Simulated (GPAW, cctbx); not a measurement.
## What do these deviations say about the bonding?

MnSe, Fm-3m (no. 225), a = 5.3629 Å, b = 5.3629 Å, c = 5.3629 Å, α = 90.00°, β = 90.00°, γ = 90.00°.

| atom | mult. | x | y | z |
| --- | --- | --- | --- | --- |
| Se1 | 4 | 1/2 | 0 | 0 |
| Mn1 | 4 | 0 | 0 | 0 |

The structure was built from the rock-salt structure type, with a starting volume within about 10 % of a database entry's, and then relaxed; it need not be the stable form.

Absolute values of the static structure factors of the conventional cell from DFT (PBE, GPAW) against free spherical atoms, in electrons:

| hkl | d (Å) | free atoms | crystal |
| --- | --- | --- | --- |
| 111 | 3.096 | 33.39 | 33.49 |
| 020 | 2.681 | 187.84 | 188.37 |
| 022 | 1.896 | 165.37 | 165.38 |
| 131 | 1.617 | 30.02 | 29.50 |
| 222 | 1.548 | 150.40 | 150.32 |
| 040 | 1.341 | 138.99 | 139.43 |
| 133 | 1.230 | 28.95 | 28.78 |
| 042 | 1.199 | 129.71 | 129.88 |
| 242 | 1.095 | 121.89 | 121.96 |
| 333 | 1.032 | 27.48 | 27.47 |

**Question.** Which way does charge move, and which reflections show it best?

Project each element's phase sum on the total phase. |F| rises if density moves to atoms that scatter in phase and falls if it moves to atoms that scatter against it; the rule is for low angles, since changes of shape take over beyond. Where all elements are in phase the terms compete, and the compactness of the donor's and the acceptor's density matters too.

| hkl | Se in phase | Mn in phase | change (e) | (%) |
| --- | --- | --- | --- | --- |
| 111 | +4.0 | -4.0 | +0.10 | +0.3 |
| 020 | +4.0 | +4.0 | +0.53 | +0.3 |
| 022 | +4.0 | +4.0 | +0.02 | 0.0 |
| 131 | +4.0 | -4.0 | -0.52 | -1.7 |
| 222 | +4.0 | +4.0 | -0.08 | -0.1 |
| 040 | +4.0 | +4.0 | +0.44 | +0.3 |
| 133 | +4.0 | -4.0 | -0.17 | -0.6 |
| 042 | +4.0 | +4.0 | +0.17 | +0.1 |

Low-angle reflections that set elements apart and change by more than 0.05 e: 111. The sign fits a gain of density on Se and a loss on Mn. The best witness is 111, +0.3 %, where Se enters with +4.0. The real-space density agrees: Voronoi charges Se -0.14, Mn +0.14 e. The shortest bond, Se–Mn, has Δρ = +0.04 e/Å³ at its midpoint. Limits: a ferromagnetic start is the only order tried, and the real ground state may be antiferromagnetic or insulating.

Run times and hardware (MnSe), on shared hosts:

| program | run | level | atoms | k-mesh | cutoff | hardware | wall time |
| --- | --- | --- | --- | --- | --- | --- | --- |
| GPAW | relaxation | PBE, spin-polarised | 2 | 5×5×5 | 570 eV | 4 MPI ranks of Arm Neoverse N1 | 46 s |
| GPAW | SCF and density | PBE, spin-polarised | 2 | 6×6×6 | 450 eV | 4 MPI ranks of Arm Neoverse N1 | 19 s |
| cctbx | structure factors | – | – | – | – | 1 thread of Arm Neoverse N1 | 0.78 s |

Each time is that of one step. Some steps read the files of earlier runs, which need not all be listed here.
